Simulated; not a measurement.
# Simulated STM of Cu(110)-(3x1)-Pb surface alloy, part 2 of 3

Aim: Tersoff-Hamann images and vacuum spectra of Cu(110)-(3x1)-Pb surface alloy.

Plane-wave DFT, PBE, built-in PAW (the session's first sound run).

So far, work function, upper face (eV): step 2 (relaxing the slab) 4.12.

## 3. Images and spectra

This step: plane-wave DFT, PBE, built-in PAW; Tersoff-Hamann images.

In the Tersoff-Hamann model the current follows the density of the states between the Fermi level and the bias, at the tip's place. That density is a faint tail, so the mesh is dense, empty bands are added and converged tightly, and narrow windows give the spectrum.

Input file input.yaml:

```yaml
crystal:
  lattice:
    - [3.61, 0.0, 0.0]
    - [0.0, 7.6579664403, 0.0]
    - [0.0, 0.0, 22.6293109602]
  atoms:
    - { symbol: Cu, position: [0.0, 1.7e-09, 0.3756190374] }
    - { symbol: Cu, position: [0.0, 0.3333333317, 0.3756190374] }
    - { symbol: Cu, position: [0.0, 0.6666666667, 0.3756190374] }
    - { symbol: Cu, position: [0.5, 0.1666666667, 0.4320205665] }
    - { symbol: Cu, position: [0.5, 0.5000000017, 0.4320205665] }
    - { symbol: Cu, position: [0.5, 0.8333333317, 0.4320205665] }
    - { symbol: Cu, position: [0.0, -0.0013027349, 0.4881171869] }
    - { symbol: Cu, position: [0.0, 0.3346360683, 0.4881171869] }
    - { symbol: Cu, position: [0.0, 0.6666666667, 0.4904718006] }
    - { symbol: Cu, position: [0.5, 0.1666666667, 0.5457743012] }
    - { symbol: Cu, position: [0.5, 0.5004121339, 0.5470276872] }
    - { symbol: Cu, position: [0.5, 0.8329211994, 0.5470276872] }
    - { symbol: Cu, position: [0.0, 0.0052177431, 0.5983311991] }
    - { symbol: Cu, position: [0.0, 0.3281155903, 0.5983311991] }
    - { symbol: Pb, position: [0.0, 0.6666666667, 0.6345161079] }
kpoints:
  mp_grid: { grid: [16, 8, 1] }
hamiltonian:
  xc: pbe
scf:
  occupations: { method: fermi_dirac, width: 0.05 }
  convergence: { dr2_threshold: 1.0e-09 }
  n_extra_bands: 30
efield:
  axis: 3
  dipole_correction: true
  ramp_position: 0.97
  ramp_width: 0.06
output:
  band_densities:
    - { e_range: [-0.3, 0] }
    - { e_range: [-1.0, 0] }
    - { e_range: [-2.0, 0] }
    - { e_range: [0, 0.3] }
    - { e_range: [0, 1.0] }
    - { e_range: [0, 2.0] }
    - { e_range: [-2.0, -1.8] }
    - { e_range: [-1.8, -1.6] }
    - { e_range: [-1.6, -1.4] }
    - { e_range: [-1.4, -1.2] }
    - { e_range: [-1.2, -1.0] }
    - { e_range: [-1.0, -0.8] }
    - { e_range: [-0.8, -0.6] }
    - { e_range: [-0.6, -0.4] }
    - { e_range: [-0.4, -0.2] }
    - { e_range: [-0.2, 0.0] }
    - { e_range: [0.0, 0.2] }
    - { e_range: [0.2, 0.4] }
    - { e_range: [0.4, 0.6] }
    - { e_range: [0.6, 0.8] }
    - { e_range: [0.8, 1.0] }
    - { e_range: [1.0, 1.2] }
    - { e_range: [1.2, 1.4] }
    - { e_range: [1.4, 1.6] }
    - { e_range: [1.6, 1.8] }
    - { e_range: [1.8, 2.0] }
  band_residual_tolerance: 0.0001
  dos: { projected: true, e_range: [-5, 4] }
  write_potential: true
  write_density: true
  volumetric_format: npy
```

Started as:

```bash
> dft run input.yaml --threads 4 --pin off --max-ram 12288MiB --backend cpu --events-out ev --progress --plain --runs-dir out
```

Numbers of over 12 decimals in the logs are rounded to 6 here.

The program printed:

```text
[...]
Crystal: 15 atoms, lattice volume = 625.593 Å³
Basis set: ecut = 420 eV, 12171 PW (Γ)
Bands: 170, of which v1, the nominal top of the filled ones, is band 140 counted from 1 (139 counted from 0)
Symmetry: 4 space group operations
[...]
k-points: 45 of 128
[...]
SCF iter   1: F=—  HF=-104654.153208 eV  |F-HF|=—  |Δ(HF+E_count)|=         —  Δρ=2.49e-3  dr2=3.28e-1  ethr=1.77e-3  p=0.014 e·Å  D=4.08e-3 V/Å  ΔV_dip=-0.09 eV  dr2_dipole=9.10e-2  V_vac-E_F(+/−)=4.14/4.23 eV  ⟨swp⟩=8.1  Hψ=33216  notcnv=0  defer=562
[...]
SCF iter  14: F=-104654.153972 eV  HF=-104654.153972 eV  |F-HF|=6.98e-10  |Δ(HF+E_count)|=   6.97e-9  Δρ=1.19e-7  dr2=1.06e-10  ethr=1.00e-12  p=0.053 e·Å  D=1.52e-2 V/Å  ΔV_dip=-0.34 eV  dr2_dipole=2.88e-12  V_vac-E_F(+/−)=4.10/4.45 eV  ⟨swp⟩=5.6  Hψ=19217  notcnv=0
SCF 1 converged in 14 iterations: F = -104654.153972 eV  dr2 = 1.06e-10
[...]
WARN: The output density's exchange-correlation potential varies sharply where the density is thin. Do not read a vacuum level from v_tot or v_xc, or from such a field of the output density. On a cell that repeats whose density bears no net charge and no dipole along the vacuum's axis use v_es (v_loc + v_h of the components); under efield.dipole_correction with no amplitude use v_es + v_field, which holds any externa [...]
SCF converged after 14 iterations
Free energy (F): -104654.153972 eV
[...]
Internal energy: -104654.108119 eV  (E = F + TS)
E sigma→0 (E₀):  -104654.131046 eV
Entropy (-TS):   -0.045854 eV (-3.057 meV/atom)
Fermi energy:    2.022969 eV
Dipole field:    D = 0.015222 V/Å  (p = 0.052627 e·Å, saw-weighted, corrected)
Work function:   Φ+ = 4.1043 eV   Φ− = 4.4488 eV
[...]
--- Band table (eV; the first three rows and the last of 45) ---
  k-point 0: bands = [... 136 lower, 0.6207, 0.6775, 1.1852, 1.5498, 2.0226, 3.2913, 4.0184, 4.5238, ... 26 higher]
  k-point 1: bands = [... 136 lower, 0.6538, 0.7407, 1.1213, 1.5538, 2.2047, 3.2307, 3.8976, 4.5905, ... 26 higher]
  k-point 2: bands = [... 136 lower, 0.7829, 1.0092, 1.1451, 1.6070, 2.5401, 3.1188, 3.4627, 3.9874, ... 26 higher]
  k-point 44: bands = [... 136 lower, 1.2047, 1.2625, 1.5889, 1.6377, 1.8363, 2.3443, 2.5815, 2.9312, ... 26 higher]
--- Band densities, each state counted as filled ---
  window                                       electrons  max residual (eV)  cut levels
  e_range: [-0.3, 0]                            1.718750             4.3e-6           0
  e_range: [-1, 0]                              6.281250             4.3e-6           0
  e_range: [-2, 0]                             48.718750             4.3e-6           0
  e_range: [0, 0.3]                             1.437500             4.7e-5           0
  e_range: [0, 1]                               4.843750             4.9e-5           0
  e_range: [0, 2]                              10.062500             4.9e-5           0
  e_range: [-2, -1.8]                          11.828125             1.8e-6           0
  e_range: [-1.8, -1.6]                        13.734375             2.0e-6           0
  e_range: [-1.6, -1.4]                        12.750000             2.1e-6           0
  e_range: [-1.4, -1.2]                         2.828125             1.8e-6           0
  e_range: [-1.2, -1]                           1.296875             1.9e-6           0
  e_range: [-1, -0.8]                           1.203125             2.0e-6           0
  e_range: [-0.8, -0.6]                         1.593750             2.0e-6           0
  e_range: [-0.6, -0.4]                         1.125000             2.1e-6           0
  e_range: [-0.4, -0.2]                         1.156250             2.1e-6           0
  e_range: [-0.2, 0]                            1.203125             4.3e-6           0
  e_range: [0, 0.2]                             0.765625             4.0e-5           0
  e_range: [0.2, 0.4]                           1.062500             4.9e-5           0
  e_range: [0.4, 0.6]                           1.140625             4.8e-5           0
  e_range: [0.6, 0.8]                           0.812500             4.2e-5           0
  e_range: [0.8, 1]                             1.062500             4.5e-5           0
  e_range: [1, 1.2]                             0.796875             4.6e-5           0
  e_range: [1.2, 1.4]                           1.187500             4.0e-5           0
  e_range: [1.4, 1.6]                           1.078125             4.1e-5           0
  e_range: [1.6, 1.8]                           0.875000             4.1e-5           0
  e_range: [1.8, 2]                             1.281250             4.2e-5           0
```

Wall time 3.8 min (4 threads of Intel Xeon Platinum 8488C (Sapphire Rapids), shared host); peak memory 5.8 GiB.

The column dr2 measures how far the density is from self-consistency, as an energy; F and HF (Harris–Foulkes) agree once it is small.

Numbers from this step:

```yaml
energy_at_zero_smearing: -104654.1310 eV
work_function_upper_face: 4.104 eV
work_function_lower_face: 4.449 eV
dipole_along_the_normal: 0.05263 e·Å
decay_constant_at_minus_0p3_v: 1.081 Å⁻¹
decay_constant_at_minus_1_v: 1.125 Å⁻¹
decay_constant_at_minus_2_v: 1.157 Å⁻¹
decay_constant_at_plus_0p3_v: 1.055 Å⁻¹
decay_constant_at_plus_1_v: 1.043 Å⁻¹
decay_constant_at_plus_2_v: 0.9067 Å⁻¹
step_between_the_vacuum_levels: -0.3445 eV
```

Tip height over the top atom over a1 and a2. Constant current at the density 2.231e-04 e/Å^3, sample bias +0.3 V.

Ten even steps from '0' (1.72 Å) to '9' (2.99 Å):
```
4444433322211112223334444
5555544433322223334445555
6666655544443344445556666
7777766655555555556667777
8888777766665566667777888
9988888777766667777888889
9999988887777777788889999
9999999888777777888999999
9999999888877778888999999
9999999888777777888999999
9999988887777777788889999
9988888777766667777888889
8888777766665566667777888
7777766655555555556667777
6666655544443344445556666
5555544433322223334445555
4444433322211112223334444
3333322221111111122223333
3222222111000000111222222
2222211110000000011112222
2222111100000000001111222
2221111100000000001111122
2221111100000000001111122
2222111100000000001111222
2222211110000000011112222
3222222111000000111222222
3333322221111111122223333
```
Columns: a1 from 0 to 0.96; rows upwards: a2 from 0 to 0.963.

Tip height over the top atom over a1 and a2. Constant current at the density 6.422e-04 e/Å^3, sample bias +1 V.

Ten even steps from '_' (1.68 Å) to '@' (2.94 Å):
```
++++++++========------::::::::------========++++++
********++++++++======--------======++++++++******
########********++++++========++++++********######
%%%%##########********++++++++********##########%%
%%%%%%%%%%%%########************########%%%%%%%%%%
@@@@@@@@%%%%%%%%%%################%%%%%%%%%%@@@@@@
@@@@@@@@@@@@%%%%%%%%############%%%%%%%%@@@@@@@@@@
@@@@@@@@@@@@@@%%%%%%%%%%####%%%%%%%%%%@@@@@@@@@@@@
@@@@@@@@@@@@@@@@%%%%%%%%%%%%%%%%%%%%@@@@@@@@@@@@@@
@@@@@@@@@@@@@@%%%%%%%%%%####%%%%%%%%%%@@@@@@@@@@@@
@@@@@@@@@@@@%%%%%%%%############%%%%%%%%@@@@@@@@@@
@@@@@@@@%%%%%%%%%%################%%%%%%%%%%@@@@@@
%%%%%%%%%%%%########************########%%%%%%%%%%
%%%%##########********++++++++********##########%%
########********++++++========++++++********######
********++++++++======--------======++++++++******
++++++++========------::::::::------========++++++
==========------::::::........::::::------========
------------::::::................::::::----------
------::::::::......____________......::::::::----
::::::::::::......________________......::::::::::
::::::::::......____________________......::::::::
::::::::::......____________________......::::::::
::::::::::::......________________......::::::::::
------::::::::......____________......::::::::----
------------::::::................::::::----------
==========------::::::........::::::------========
```
Columns: a1 from 0 to 0.96; rows upwards: a2 from 0 to 0.963.

Tip height over the top atom over a1 and a2. Constant current at the density 1.013e-05 e/Å^3, sample bias -0.3 V.

Ten even steps from '0' (3.17 Å) to '9' (4.37 Å):
```
5555554444444444444455555
6666665555555555555566666
7777776666666666666677777
8888777777777777777777888
8888888888877778888888888
9999998888888888888899999
9999999999888888999999999
9999999999999999999999999
9999999999999999999999999
9999999999999999999999999
9999999999888888999999999
9999998888888888888899999
8888888888877778888888888
8888777777777777777777888
7777776666666666666677777
6666665555555555555566666
5555554444444444444455555
4444433333333333333334444
3333222222222222222222333
2222111111111111111111222
1111110000000000000011111
1100000000000000000000001
1100000000000000000000001
1111110000000000000011111
2222111111111111111111222
3333222222222222222222333
4444433333333333333334444
```
Columns: a1 from 0 to 0.96; rows upwards: a2 from 0 to 0.963.

Tip height over the top atom over a1 and a2. Constant current at the density 2.184e-05 e/Å^3, sample bias -1 V.

Ten even steps from '0' (3.25 Å) to '9' (4.37 Å):
```
4444444444333333444444444
5555555555554455555555555
6666666666666666666666666
7777777777776677777777777
8888888887777777788888888
9999988888888888888889999
9999999998888888899999999
9999999999999999999999999
9999999999999999999999999
9999999999999999999999999
9999999998888888899999999
9999988888888888888889999
8888888887777777788888888
7777777777776677777777777
6666666666666666666666666
5555555555554455555555555
4444444444333333444444444
3333333322222222223333333
2222222211111111112222222
1111111111000000111111111
1111100000000000000001111
0000000000000000000000000
0000000000000000000000000
1111100000000000000001111
1111111111000000111111111
2222222211111111112222222
3333333322222222223333333
```
Columns: a1 from 0 to 0.96; rows upwards: a2 from 0 to 0.963.

Density over a1 and a2. Constant height 4 Å over the top atom, sample bias -1 V.

Ten even steps from '0' (0.48 × 1e-5 e/Å³) to '9' (5.39 × 1e-5 e/Å³):
```
1111111111111111111111111
2222222222222222222222222
3333333332222222233333333
5544444443333333344444445
6666655555444444555556666
7777776666555555666677777
8888887777666666777788888
9999988877777777778889999
9999998887777777788899999
9999988877777777778889999
8888887777666666777788888
7777776666555555666677777
6666655555444444555556666
5544444443333333344444445
3333333332222222233333333
2222222222222222222222222
1111111111111111111111111
1111111000000000000111111
0000000000000000000000000
0000000000000000000000000
0000000000000000000000000
0000000000000000000000000
0000000000000000000000000
0000000000000000000000000
0000000000000000000000000
0000000000000000000000000
1111111000000000000111111
```
Columns: a1 from 0 to 0.96; rows upwards: a2 from 0 to 0.963.

Local density of states 4 A over the top atom against energy, zero at the Fermi level; values in e/(Å³ eV):

```csv
energy (eV),mean over the cell,over Pb (atom 15),over Cu (atom 13)
-1.90,6.1e-6,1.4e-5,4.5e-6
-1.70,9.3e-6,2.6e-5,3.9e-6
-1.50,4.9e-6,1.3e-5,2.6e-6
-1.30,3.4e-6,7.4e-6,2.3e-6
-1.10,5.6e-6,5.3e-6,6.1e-6
-0.90,7.6e-6,1.6e-5,4.7e-6
-0.70,1.0e-5,3.0e-5,4.4e-6
-0.50,2.3e-5,5.7e-5,1.1e-5
-0.30,3.2e-5,7.9e-5,1.6e-5
-0.10,3.5e-5,8.7e-5,1.8e-5
0.10,1.7e-5,3.7e-5,1.2e-5
0.30,4.2e-5,8.8e-5,2.7e-5
0.50,3.8e-5,7.5e-5,2.9e-5
0.70,1.7e-5,2.9e-5,1.3e-5
0.90,3.7e-5,6.7e-5,2.5e-5
1.10,3.6e-5,4.7e-5,3.8e-5
1.30,7.7e-5,1.7e-4,4.4e-5
1.50,6.8e-5,1.6e-4,3.5e-5
1.70,5.4e-5,1.1e-4,3.8e-5
1.90,2.2e-4,4.4e-4,1.3e-4
```

States from -1 to 0 eV. Table of planar mean of the window's density by height over the top atom:

```csv
height over the top atom (Å),planar mean of the window's density (e/Å³)
1.50,0.00465
1.75,0.00288
2.00,0.00174
2.25,0.00103
2.50,6.0e-4
2.75,3.5e-4
3.00,2.0e-4
3.25,1.2e-4
3.50,6.7e-5
3.75,3.8e-5
4.00,2.2e-5
4.25,1.2e-5
4.50,7.0e-6
4.75,4.0e-6
5.00,2.3e-6
5.25,1.3e-6
5.50,7.2e-7
5.75,4.1e-7
6.00,2.3e-7
6.25,1.3e-7
6.50,7.3e-8
6.75,4.1e-8
```

Projected DOS per atom over height of the atomic layer and energy from the Fermi level. Layers: Cu3 Cu3 Cu3 Cu3 Cu2 Pb from below.

Values in states/eV, 22 rows by 6 columns, each cell a mean:
```
0.06 0.06 0.06 0.10 0.14 0.48
0.07 0.05 0.08 0.07 0.14 0.50
0.09 0.08 0.08 0.09 0.10 0.47
0.17 0.17 0.12 0.16 0.13 0.56
0.20 0.16 0.14 0.15 0.17 0.72
0.24 0.19 0.17 0.18 0.14 0.62
0.26 0.21 0.16 0.20 0.24 0.65
0.21 0.17 0.19 0.16 0.16 0.67
0.24 0.22 0.21 0.18 0.22 0.83
0.26 0.20 0.24 0.18 0.21 0.77
0.37 0.29 0.29 0.27 0.31 0.97
0.47 0.31 0.40 0.30 0.46 0.82
0.79 0.45 0.45 0.38 0.47 0.57
7.30 4.00 3.42 2.84 3.58 0.41
5.15 3.33 3.65 3.73 5.25 0.37
3.68 2.82 3.26 3.15 4.47 0.67
3.22 3.66 3.68 3.99 3.67 0.81
2.40 3.68 2.66 3.52 3.28 0.54
0.99 2.53 1.89 2.68 1.92 0.37
0.75 2.16 2.47 2.20 1.09 0.23
0.57 1.26 1.94 1.28 0.66 0.27
0.25 0.58 0.73 0.59 0.31 0.21
```
Columns: height of the atomic layer (Å) from 8.5 to 14.4 (not evenly spaced); rows upwards: energy from the Fermi level (eV) from -4.97 to 3.92.

Band density in the cb plane at fractional x = 0.000, with atoms of Cu and Pb within 0.2 Å of it.

Ten steps, logarithmic in the rise over the least value, from '0' (0.00 Å⁻³) to '9' (0.19 Å⁻³), each cell a mean:
```
00012347731135873212586322100000000000000000
00012334422223542212343322110000000000000000
00012333322223322212333333211000000000000000
00112333322222222222334444321100000000000000
00112334321223332222333334432100000000000000
00123446621234763223332433432100000000000000
00123469841246995223324543442100000000000000
00123458731235884223323443432100000000000000
00123335421223542223332333432100000000000000
00112333322222222222333344321100000000000000
00112333322222222222333433221000000000000000
00012333322223332212333332210000000000000000
00012336532224763212465322110000000000000000
00012359841136984212797321100000000000000000
00012357621125873223686321100000000000000000
00011234321123442223454321000000000000000000
00001222221122222223343321000000000000000000
00001222221122222223333321000000000000000000
00001233321122332223344321000000000000000000
00012346521124653223575321100000000000000000
00012359831126984213797421100000000000000000
```
Columns run along c (16.0 Å, from fractional 0.26 to 0.97 of the cell), rows up along b (7.7 Å). Atoms in or near the plane, at fractional coordinates: Cu at (0.38, 0.00), Cu at (0.38, 0.33), Cu at (0.38, 0.67), Cu at (0.49, 0.00), Cu at (0.49, 0.33), Cu at (0.49, 0.67), Cu at (0.60, 0.01), Cu at (0.60, 0.33), Pb at (0.63, 0.67).

Band density in the cb plane at fractional x = 0.000, with atoms of Cu and Pb within 0.2 Å of it.

Ten steps, logarithmic in the rise over the least value, from '0' (0.00 × 1e-1 Å⁻³) to '9' (8.16 × 1e-1 Å⁻³), each cell a mean:
```
00012458741136874212687432100000000000000000
00012334321123442111243322100000000000000000
00012222211112222111223332110000000000000000
00012222211112221112233333211000000000000000
00012233211122332112222233321000000000000000
00012346521124663112222333332100000000000000
00012359841136995212213432332100000000000000
00012358731125884212212432332100000000000000
00012334321123442112222223321100000000000000
00012222211112222112233333321000000000000000
00012222211112221112223332210000000000000000
00012233211122322111233322110000000000000000
00012346531124663212465322100000000000000000
00013469851137985213798532100000000000000000
00012458741136874213797431100000000000000000
00012334321123432112453321000000000000000000
00011222211112221112222221000000000000000000
00011222211112221112222221000000000000000000
00012223211122222112333221000000000000000000
00012346531124653213575321100000000000000000
00013469851137985213798432100000000000000000
```
Columns run along c (16.0 Å, from fractional 0.26 to 0.97 of the cell), rows up along b (7.7 Å). Atoms in or near the plane, at fractional coordinates: Cu at (0.38, 0.00), Cu at (0.38, 0.33), Cu at (0.38, 0.67), Cu at (0.49, 0.00), Cu at (0.49, 0.33), Cu at (0.49, 0.67), Cu at (0.60, 0.01), Cu at (0.60, 0.33), Pb at (0.63, 0.67).

Band density in the cb plane at fractional x = 0.000, with atoms of Cu and Pb within 0.2 Å of it.

Values in units of 1e0 Å⁻³, 11 rows by 16 columns, each cell a mean:
```
0.0 0.1 2.3 0.8 0.2 1.8 0.1 1.3 0.5 0.0 0.0 0.0 0.0 0.0 0.0 0.0
0.0 0.0 0.1 0.0 0.0 0.1 0.0 0.1 0.1 0.0 0.0 0.0 0.0 0.0 0.0 0.0
0.0 0.0 0.6 0.2 0.1 0.5 0.0 0.0 0.0 0.1 0.0 0.0 0.0 0.0 0.0 0.0
0.0 0.1 5.7 2.0 0.3 4.1 0.1 0.0 0.0 0.1 0.0 0.0 0.0 0.0 0.0 0.0
0.0 0.0 0.7 0.3 0.1 0.5 0.0 0.0 0.0 0.1 0.0 0.0 0.0 0.0 0.0 0.0
0.0 0.0 0.1 0.0 0.0 0.0 0.0 0.1 0.1 0.0 0.0 0.0 0.0 0.0 0.0 0.0
0.0 0.1 2.0 0.7 0.2 1.6 0.1 1.2 0.5 0.0 0.0 0.0 0.0 0.0 0.0 0.0
0.0 0.1 4.8 1.7 0.4 3.4 0.1 3.4 1.4 0.0 0.0 0.0 0.0 0.0 0.0 0.0
0.0 0.0 0.2 0.1 0.0 0.1 0.0 0.2 0.1 0.0 0.0 0.0 0.0 0.0 0.0 0.0
0.0 0.0 0.2 0.1 0.0 0.1 0.0 0.1 0.1 0.0 0.0 0.0 0.0 0.0 0.0 0.0
0.0 0.1 4.5 1.6 0.3 3.2 0.1 3.3 1.3 0.0 0.0 0.0 0.0 0.0 0.0 0.0
```
Columns run along c (16.0 Å, from fractional 0.26 to 0.97 of the cell), rows up along b (7.7 Å). Atoms in or near the plane, at fractional coordinates: Cu at (0.38, 0.00), Cu at (0.38, 0.33), Cu at (0.38, 0.67), Cu at (0.49, 0.00), Cu at (0.49, 0.33), Cu at (0.49, 0.67), Cu at (0.60, 0.01), Cu at (0.60, 0.33), Pb at (0.63, 0.67).

By hand: a state at energy E under a flat barrier decays with κ = 0.512 √(barrier in eV) Å⁻¹. For the window at +0.3 V the mean barrier is 4.10 − (+0.15) = 3.95 eV, so κ = 1.02 Å⁻¹ for states at the zone centre; the fit gives 1.05 Å⁻¹. It is larger, as for states with momentum along the surface, which decay faster.

Over the biases and setpoints the corrugation runs from 0.83 to 1.5 Å.

[end of part 2 of 3]

[Logs are printed without paths, hosts, clocks, repeated set-up lines and the standing remarks that a program may print on its own settings, such as how far it seeks lower states.]

[Hosts, paths, dates, database ids (printed as entryN), source tags and the programs' standing remarks are cut or masked in the printed files.]
